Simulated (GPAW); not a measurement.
Entries from a set of simulations; values are calculated unless marked as measured.

## Settings that the conductance of a Zr chain with one S atom in line needs

The cell holds 13 atoms: 12 Zr and 1 S. Its edges and angles: a = 9.000 Å, b = 9.000 Å, c = 32.975 Å, α = 90.0°, β = 90.0°, γ = 90.0°. Regions: left lead, 6 atoms (6 Zr); channel, 1 atom (1 S); right lead, 6 atoms (6 Zr). Vacuum lies along a and b. The structure is stacked along c, and the current runs across the ab planes.

```
method                                               : GPAW LCAO, PAW setups; Landauer transmission from Green's functions with principal layers (ASE), zero bias (and 1 further level or step)
program                                              : GPAW 26.7.0
settings of one run                                  : DZP basis, LDA, grid spacing 0.2 Å, smearing width 0.1 eV, energies (-2, 2, 0.05) eV, broadening 0.0001 eV, 1×1×3 SCF mesh, 11 k-points along the leads, period 10.4 Å, temperature 77 K, bias (0.1, 0.2, 0.5, 1, 1.5, 2) V
cost                                                 : 18 runs, 35 min in all on 2 threads of Intel Xeon 6975P-C (Granite Rapids), shared host (the runs of this entry)
notes                                                : The geometry was built from estimated bond lengths and not relaxed, so the numbers describe this model structure. The run had no spin polarisation, so a magnetic state, which chains and small molecules with open shells often have, wasn’t tested. The currents use the zero-bias T(E) throughout, which holds only while the bias is small against the distance to the nearest feature.
conductance at the base settings                     : 2.11 G₀
range over the periods in a principal layer (2 to 5) : 1.76 to 2.11 G₀
range over the width of the vacuum box (5 to 13 Å)   : 2.09 to 2.42 G₀
range over the grid spacing (0.14 to 0.3 Å)          : 2.10 to 2.11 G₀
range over the k-points along the lead (2 to 30)     : 2.10 to 2.12 G₀
```

At the base settings the conductance, averaged at 77 K, is 2.11 G₀. In the periods in a principal layer, 4 already gives the conductance within 3 % of the finest value tried; currents at finite bias may need more.

[Logs are printed without paths, hosts, clocks, repeated set-up lines and the standing remarks that a program may print on its own settings, such as how far it seeks lower states.]

[Hosts, paths, dates, database ids (printed as entryN), source tags and the programs' standing remarks are cut or masked in the printed files.]
